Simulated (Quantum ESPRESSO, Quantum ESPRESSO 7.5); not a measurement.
**2H-MoSe2, layer by layer**

Wanted: polarisability and band edges of 2H-MoSe2, layer by layer.

Program: Quantum ESPRESSO 7.5. Level of theory: plane-wave DFT, PBE, GBRV ultrasoft pseudopotentials (geometry by pw.x at PBE-D3(BJ), GBRV ultrasoft). Results are calculated unless marked as measured.

### 1. Starting point

The cell holds 3 atoms: 2 Se and 1 Mo. Cell: a = 3.320 Å, b = 3.320 Å, c = 20.531 Å, α = 90.0°, β = 90.0°, γ = 120.0°. It derives from MoSe2. Vacuum lies along c.

### 2. Variable-cell relaxation, 1 layer

Cell and atoms are relaxed with a D3(BJ) correction; only the in-plane cell moves (cell_dofree = 2Dxy), and the cutoff is raised for the stress.

Input file n1.relax.in:

```
&control
  prefix = 'n1.relax'
  outdir = './out'
  pseudo_dir = './pseudo'
  nstep = 50
  forc_conv_thr = 0.0004
  calculation = 'vc-relax'
  etot_conv_thr = 1e-06
/
&system
  ibrav = 0
  nat = 3
  ntyp = 2
  ecutwfc = 50
  ecutrho = 250
  vdw_corr = 'grimme-d3'
  dftd3_version = 4
  occupations = 'smearing'
  smearing = 'fd'
  degauss = 0.004
/
&electrons
  conv_thr = 1e-09
  mixing_beta = 0.4
  electron_maxstep = 120
  mixing_mode = 'plain'
/
&ions
/
&cell
  cell_dofree = '2Dxy'
  press_conv_thr = 0.3
/
ATOMIC_SPECIES
  Se  78.9710  se_pbe_v1.uspp.F.UPF
  Mo  95.9500  mo_pbe_v1.uspp.F.UPF
CELL_PARAMETERS angstrom
  3.32000000000000 0.00000000000000 0.00000000000000
  -1.66000000000000 2.87520434056434 0.00000000000000
  0.00000000000000 0.00000000000000 20.53106367355032
ATOMIC_POSITIONS crystal
  Se  0.333333333333 0.666666666667 0.414006801360
  Mo  0.000000000000 0.000000000000 0.500000000000
  Se  0.333333333333 0.666666666667 0.585993198640
K_POINTS automatic
  12 12 1 0 0 0
```

On the command line:

```bash
> OMP_NUM_THREADS=1 mpirun -n 4 pw.x -nk 4 -in n1.relax.in > n1.relax.out
```

Output:

```text
Program PWSCF v.7.5 starts
[citation notice left out]

     Parallel version (MPI & OpenMP), running on       4 processor cores
     Number of MPI processes:                 4
     Threads/MPI process:                     1

     MPI processes distributed on     1 nodes
[...]
Current dimensions of program PWSCF are:
     Max number of different atomic species (ntypx) = 10
     Max number of k-points (npk) =  40000
     Max angular momentum in pseudopotentials (lmaxx) =  4
     Message from routine setup:
     using ibrav=0 with symmetry is DISCOURAGED, use correct ibrav instead

     K-points division:     npool     =       4
     Subspace diagonalization in iterative solution of the eigenvalue problem:
     a serial algorithm will be used

     G-vector sticks info
     --------------------
     sticks:   dense  smooth     PW     G-vecs:    dense   smooth      PW
     Sum         673     547    163                88311    63133   10409

     Using Slab Decomposition

     bravais-lattice index     =            0
     lattice parameter (alat)  =       6.2739  a.u.
     unit-cell volume          =    1322.5584 (a.u.)^3
     number of atoms/cell      =            3
     number of atomic types    =            2
     number of electrons       =        26.00
     number of Kohn-Sham states=           17
     kinetic-energy cutoff     =      50.0000  Ry
     charge density cutoff     =     250.0000  Ry
     scf convergence threshold =      1.0E-09
     mixing beta               =       0.4000
     number of iterations used =            8  plain     mixing
     energy convergence thresh.=      1.0E-06
     force convergence thresh. =      4.0E-04
     press convergence thresh. =      3.0E-01
     Exchange-correlation= SLA  PW   PBE  PBE
                           (   1   4   3   4   0   0   0)
     nstep                     =           50

     celldm(1)=   6.273891  celldm(2)=   0.000000  celldm(3)=   0.000000
     celldm(4)=   0.000000  celldm(5)=   0.000000  celldm(6)=   0.000000

     crystal axes: (cart. coord. in units of alat)
               a(1) = (   1.000000   0.000000   0.000000 )
               a(2) = (  -0.500000   0.866025   0.000000 )
               a(3) = (   0.000000   0.000000   6.184055 )

     reciprocal axes: (cart. coord. in units 2 pi/alat)
               b(1) = (  1.000000  0.577350 -0.000000 )
               b(2) = (  0.000000  1.154701  0.000000 )
               b(3) = (  0.000000 -0.000000  0.161706 )

     PseudoPot. # 1 for Se read from file:
     ./pseudo/se_pbe_v1.uspp.F.UPF
     Pseudo is Ultrasoft + core correction, Zval =  6.0
     Generated by new atomic code, or converted to UPF format
     Using radial grid of  877 points,  6 beta functions with:
                l(1) =   0
                l(2) =   0
                l(3) =   1
                l(4) =   1
                l(5) =   2
                l(6) =   2
     Q(r) pseudized with  8 coefficients,  rinner =    1.300   1.300   1.300
                                                       1.300   1.300

     PseudoPot. # 2 for Mo read from file:
     ./pseudo/mo_pbe_v1.uspp.F.UPF
     Pseudo is Ultrasoft + core correction, Zval = 14.0
     Generated by new atomic code, or converted to UPF format
     Using radial grid of  889 points,  6 beta functions with:
                l(1) =   0
                l(2) =   0
                l(3) =   1
                l(4) =   1
                l(5) =   2
                l(6) =   2
     Q(r) pseudized with  6 coefficients,  rinner =    1.000   1.000   1.000
                                                       1.000   1.000

     atomic species   valence    mass     pseudopotential
     Se                6.00    78.97100     Se( 1.00)
     Mo               14.00    95.95000     Mo( 1.00)

     12 Sym. Ops. (no inversion) found

   Cartesian axes

     site n.     atom                  positions (alat units)
         1        Se     tau(   1) = (  -0.0000000   0.5773503   2.5602410  )
         2        Mo     tau(   2) = (   0.0000000   0.0000000   3.0920277  )
         3        Se     tau(   3) = (  -0.0000000   0.5773503   3.6238144  )

     --------------------------------------------
     DFT-D3 Dispersion Correction (3-body terms):
     --------------------------------------------
       Reference C6 values for interpolation:

         atom   Coordination number   C6
         Se         0.000           427.35
         Se         0.990           427.57
         Se         1.981           421.05
         Mo         0.000          1691.79
         Mo         1.942          1004.01
         Mo        11.056           674.22

       Values used:

         atom   Coordination number  R0_AB[au]  C6      C8
         Se         3.817            3.332    421.05  29958.36
         Mo         8.777            3.547    674.22  77634.20
         Se         3.817            3.332    421.05  29958.36

         Molecular C6 ( Ry / a.u.^6 ) =      4486.39

     number of k points=    19  Fermi-Dirac smearing, width (Ry)=  0.0040
                       cart. coord. in units 2pi/alat
        k(    1) = (   0.0000000   0.0000000   0.0000000), wk =   0.0138889
        k(    2) = (   0.0000000   0.0962250   0.0000000), wk =   0.0833333
        k(    3) = (   0.0000000   0.1924501   0.0000000), wk =   0.0833333
        k(    4) = (   0.0000000   0.2886751   0.0000000), wk =   0.0833333
        k(    5) = (   0.0000000   0.3849002   0.0000000), wk =   0.0833333
        k(    6) = (   0.0000000   0.4811252   0.0000000), wk =   0.0833333
        k(    7) = (   0.0000000  -0.5773503   0.0000000), wk =   0.0416667
        k(    8) = (   0.0833333   0.1443376   0.0000000), wk =   0.0833333
        k(    9) = (   0.0833333   0.2405626   0.0000000), wk =   0.1666667
        k(   10) = (   0.0833333   0.3367877   0.0000000), wk =   0.1666667
[...]
k(   19) = (   0.3333333   0.5773503   0.0000000), wk =   0.0277778

     Dense  grid:    88311 G-vectors     FFT dimensions: (  32,  32, 200)

     Smooth grid:    63133 G-vectors     FFT dimensions: (  30,  30, 180)

     Estimated max dynamical RAM per process >     145.38 MB

     Estimated total dynamical RAM >     516.82 MB

     Initial potential from superposition of free atoms

     starting charge      25.9988, renormalised to      26.0000

     negative rho (up, down):  2.581E-03 0.000E+00
     Starting wfcs are   21 randomized atomic wfcs

     total cpu time spent up to now is        1.3 secs

     per-process dynamical memory:    75.9 Mb

     Self-consistent Calculation

[...]
Davidson diagonalization with overlap
     ethr =  1.00E-06,  avg # of iterations =  8.1

     negative rho (up, down):  2.534E-03 0.000E+00

     total cpu time spent up to now is       34.2 secs

     total energy              =    -226.76846014 Ry
     estimated scf accuracy    <       0.00087472 Ry

[...]
iteration #  8     ecut=    50.00 Ry     beta= 0.40
[...]
negative rho (up, down):  2.527E-03 0.000E+00

[...]
End of self-consistent calculation

[...]
the Fermi energy is     0.3315 ev

!    total energy              =    -226.76881349 Ry
     estimated scf accuracy    <          1.1E-10 Ry
     smearing contrib. (-TS)   =      -0.00000001 Ry
     internal energy E=F+TS    =    -226.76881348 Ry

     The total energy is F=E-TS. E is the sum of the following terms:
     one-electron contribution =   -1048.82229915 Ry
     hartree contribution      =     525.51578649 Ry
     xc contribution           =     -78.78103418 Ry
     ewald contribution        =     375.39303714 Ry
     DFT-D3 Dispersion         =      -0.07430378 Ry

     convergence has been achieved in   8 iterations

     negative rho (up, down):  2.527E-03 0.000E+00

     Forces acting on atoms (cartesian axes, Ry/au):

     atom    1 type  1   force =    -0.00000000   -0.00000000    0.01946397
     atom    2 type  2   force =     0.00000000    0.00000000    0.00000000
     atom    3 type  1   force =     0.00000000    0.00000000   -0.01946397

     Total force =     0.027526     Total SCF correction =     0.000001

     Computing stress (Cartesian axis) and pressure

     negative rho (up, down):  2.527E-03 0.000E+00
          total   stress  (Ry/bohr**3)                   (kbar)     P=       -9.65
  -0.00005007  -0.00000000   0.00000000           -7.37       -0.00        0.00
   0.00000000  -0.00005007  -0.00000000            0.00       -7.37       -0.00
   0.00000000   0.00000000  -0.00009671            0.00        0.00      -14.23

     Energy error            =      4.6E-03 Ry
     Gradient error          =      1.9E-02 Ry/Bohr
     Cell gradient error     =      7.4E+00 kbar

     number of scf cycles    =   3
     number of bfgs steps    =   2

     enthalpy           old  =    -226.7641798271 Ry
     enthalpy           new  =    -226.7688134874 Ry

     CASE: enthalpy          _new < enthalpy          _old

     new trust radius        =       0.0588561791 bohr
     new conv_thr            =       0.0000000005 Ry

     new unit-cell volume =   1293.03031 a.u.^3 (   191.60732 Ang^3 )
     density =      2.20032 g/cm^3

CELL_PARAMETERS (angstrom)
   3.282728840   0.000000000   0.000000000
  -1.641364420   2.842926569   0.000000000
   0.000000000   0.000000000  20.531063674

ATOMIC_POSITIONS (crystal)
Se               0.3333333333        0.6666666667        0.4186502415
Mo               0.0000000000        0.0000000000        0.5000000000
Se               0.3333333333        0.6666666667        0.5813497585

[...]
NEW-OLD atomic charge density approx. for the potential
     New effective cutoffs (rho, wfc):  255.45   51.13

     negative rho (up, down):  2.473E-03 0.000E+00

     total cpu time spent up to now is       45.4 secs

     per-process dynamical memory:    79.7 Mb

[...]
!    total energy              =    -226.77006957 Ry
[...]
Total force =     0.003429     Total SCF correction =     0.000004
[...]
number of bfgs steps    =   3
[...]
new trust radius        =       0.0062503771 bohr
[...]
!    total energy              =    -226.77008569 Ry
[...]
Total force =     0.000048     Total SCF correction =     0.000001
[...]
number of bfgs steps    =   4
[...]
new trust radius        =       0.0004079525 bohr
[...]
!    total energy              =    -226.77008593 Ry
[...]
Total force =     0.000158     Total SCF correction =     0.000003
[...]
Self-consistent Calculation

     iteration #  1     ecut=    50.00 Ry     beta= 0.40
     Davidson diagonalization with overlap
     ethr =  1.00E-06,  avg # of iterations = 12.6

     negative rho (up, down):  2.715E-03 0.000E+00

     total cpu time spent up to now is       84.2 secs

     total energy              =    -226.68239874 Ry
     estimated scf accuracy    <       0.23650461 Ry

[...]
iteration # 13     ecut=    50.00 Ry     beta= 0.40
[...]
negative rho (up, down):  2.684E-03 0.000E+00

[...]
End of self-consistent calculation

          k = 0.0000 0.0000 0.0000 (  7653 PWs)   bands (ev):

   -61.2203 -35.3806 -35.1851 -35.1851 -14.6725 -13.6685  -5.8629  -2.4920
    -2.4920  -2.3203  -1.4955  -1.4955  -0.7370   2.5378   2.5378   2.7707
     2.7707

          k =-0.0000 0.0973 0.0000 (  7650 PWs)   bands (ev):

   -61.2186 -35.3768 -35.2035 -35.1893 -14.5758 -13.6149  -5.7438  -2.7424
    -2.5940  -2.3944  -1.6548  -1.3754  -0.7594   2.2558   2.3274   2.6223
     2.6828

          k =-0.0000 0.1946 0.0000 (  7658 PWs)   bands (ev):

   -61.2141 -35.3664 -35.2532 -35.2008 -14.2986 -13.4614  -5.4262  -3.3602
    -3.1309  -2.1215  -2.0330  -1.4246  -0.9011   1.6804   1.9761   2.2737
     3.0060

          k =-0.0000 0.2919 0.0000 (  7696 PWs)   bands (ev):

   -61.2079 -35.3522 -35.3206 -35.2164 -13.8828 -13.2327  -5.1015  -4.0431
    -3.7862  -2.4609  -1.7735  -1.7368  -1.2216   1.4235   1.9074   2.1814
     3.3237

          k =-0.0000 0.3892 0.0000 (  7740 PWs)   bands (ev):

   -61.2017 -35.3871 -35.3380 -35.2319 -13.4076 -12.9763  -5.3432  -4.4793
    -4.2524  -2.8236  -2.1057  -1.4179  -1.3498   1.5496   1.6631   2.6424
     3.5416

          k =-0.0000 0.4864 0.0000 (  7732 PWs)   bands (ev):

   -61.1972 -35.4353 -35.3275 -35.2432 -13.0043 -12.7656  -5.8833  -5.0213
    -4.2301  -3.0602  -2.2885  -1.2658  -1.0828   1.5819   1.8206   3.0351
     3.6541

[...]
the Fermi energy is     0.3675 ev

!    total energy              =    -226.77006547 Ry
     estimated scf accuracy    <          5.1E-12 Ry
     smearing contrib. (-TS)   =      -0.00000001 Ry
     internal energy E=F+TS    =    -226.77006547 Ry

     The total energy is F=E-TS. E is the sum of the following terms:
     one-electron contribution =   -1062.42614338 Ry
     hartree contribution      =     532.33803238 Ry
     xc contribution           =     -78.83978436 Ry
     ewald contribution        =     382.23316166 Ry
     DFT-D3 Dispersion         =      -0.07533177 Ry

     convergence has been achieved in  13 iterations

     negative rho (up, down):  2.684E-03 0.000E+00

     Forces acting on atoms (cartesian axes, Ry/au):

     atom    1 type  1   force =     0.00000000   -0.00000000   -0.00011669
     atom    2 type  2   force =     0.00000000    0.00000000    0.00000000
     atom    3 type  1   force =     0.00000000   -0.00000000    0.00011669

     Total force =     0.000165     Total SCF correction =     0.000001

     Computing stress (Cartesian axis) and pressure

     negative rho (up, down):  2.684E-03 0.000E+00
          total   stress  (Ry/bohr**3)                   (kbar)     P=       -0.19
  -0.00000177  -0.00000000  -0.00000000           -0.26       -0.00       -0.00
  -0.00000000  -0.00000177   0.00000000           -0.00       -0.26        0.00
   0.00000000   0.00000000  -0.00000026            0.00        0.00       -0.04

[...]
=------------------------------------------------------------------------------=
   JOB DONE.
=------------------------------------------------------------------------------=
```

Wall time 1.7 min (4 MPI ranks of Arm Neoverse V2, shared host); peak memory 0.69 GiB.

Step by step:

```tsv
step	energy less that of the first step (eV)	largest force (eV/Å)	volume (Å³)
1	0.0000	1.4851	195.98
2	-0.0932	1.0440	194.59
3	-0.1562	0.5004	193.05
4	-0.1733	0.0623	191.61
5	-0.1735	0.0009	191.74
6	-0.1735	0.0029	191.72
7	-0.1733	0.0030	191.72
```

```tsv
cell as run	before	after	change
a (Å)	3.320	3.284	-1.1 %
b (Å)	3.320	3.284	-1.1 %
```

The atoms that moved most (Å, along periodic axes as changes of fractional coordinates times the final cell, across vacuum about the mean position):

```tsv
atom	dx	dy	dz	length
Se3	0.000	0.000	-0.092	0.092
Se1	0.000	0.000	0.092	0.092
```

Final coordinates:

```xyz
3
Lattice="3.2837 0.0000 0.0000 -1.6418 2.8437 0.0000 0.0000 0.0000 20.5311" Properties=species:S:1:pos:R:3
Se    0.0000    1.8958    8.5921
Mo    0.0000    0.0000   10.2655
Se    0.0000    1.8958   11.9390
```

 The last row is no step: it is a fresh SCF in the final cell with a new plane-wave basis, +0 meV from the row before.

This step gave:

| Property | Result |
| --- | --- |
| free energy | -3085.3639 eV |
| Fermi energy | 0.3675 eV |

(Continued in part 2 of 8.)

[Logs are printed without paths, hosts, clocks, repeated set-up lines and the standing remarks that a program may print on its own settings, such as how far it seeks lower states.]

[Hosts, paths, dates, database ids (printed as entryN), source tags and the programs' standing remarks are cut or masked in the printed files.]

[Maps of the electrostatic potential energy from the unnamed code leave out the sawtooth potential of an applied field or a dipole correction, so their vacuum need not be flat; planar profiles and work functions include it.]
